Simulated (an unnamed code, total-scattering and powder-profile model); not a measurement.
# A powder scan of Na2Mo

Simulated profile: kinematic lines, pseudo-Voigt shape with a Gaussian part from the instrument and a Lorentzian part 0.9λ/(D cos θ) + 4ε tan θ from the sample; no absorption or asymmetry.

Set-up: Cu Kα1+Kα2 X-rays, λ = 1.5406 Å (Kα1); 5° to 80° in steps of 0.01°; instrument width H² = U tan²θ + V tan θ + W with U = 0.00758, V = -0.00145, W = 0.0117 deg²; strongest peak 100000 counts, Poisson noise, background 2 % of it at low angle. The phase is pure Na2Mo. A made-up structure: cell and coordinates come from a PBE relaxation of a made-up starting structure. Peaks picked from the smoothed scan:

```tsv
2θ (°)	height	FWHM (°)
21.654	100.0	0.370
25.051	13.0	0.357
35.723	83.4	0.396
42.156	43.2	0.411
44.124	3.5	0.352
51.405	12.0	0.437
56.407	15.2	0.465
58.013	3.9	0.397
64.166	20.0	0.500
68.569	9.6	0.510
75.647	5.2	0.546
79.781	8.1	0.230
```

Picked widths are read at half the prominence, so those of peaks with close neighbours or at the end of the range are artefacts. Each line has a Kα2 partner, which isn't picked apart here.

**Task.** Index the well-separated peaks and refine the cell.

On cubic axes (1/d² = (h² + k² + l²)/a²) the peaks free of neighbours at other d are 21.654° = 111, 25.051° = 200, 35.723° = 220, 42.156° = 311, 44.124° = 222, 51.405° = 400, 56.407° = 331, 58.013° = 420, 64.166° = 422, 68.569° = 511+333, 75.647° = 440. Least squares on the picked positions gives a = 7.1048 Å, r.m.s. 0.0063° in 2θ. The other picked peaks are weak, overlap or lie at the end of the range, and are left out of the fit. Where Kα1 and Kα2 aren't resolved the maximum lies above the Kα1 position, which biases the cell low.

The simulation used a = 7.1087 Å in Fm-3m, with crystallites of 25 nm; 12 lines above 0.2 % of the strongest lie in the range and 12 maxima were picked. The fitted edges miss the true ones by up to 0.0039 Å.

All indices obey h, k, l all odd or all even, so the lattice is face-centred (F). The space group sets no further condition on zones or rows. Absences alone leave F23, Fm-3, F432, F-43m and Fm-3m; intensities must choose among them.

Measured cost: 2.6 s on 4 threads of Arm Neoverse V2, shared host (unnamed code, cell relaxation, PBE, Na2Mo, 3 atoms, k-mesh 7×7×7, cutoff 420 eV).

[Logs are printed without paths, hosts, clocks, repeated set-up lines and the standing remarks that a program may print on its own settings, such as how far it seeks lower states.]

[A formula made up here can match a known compound.]
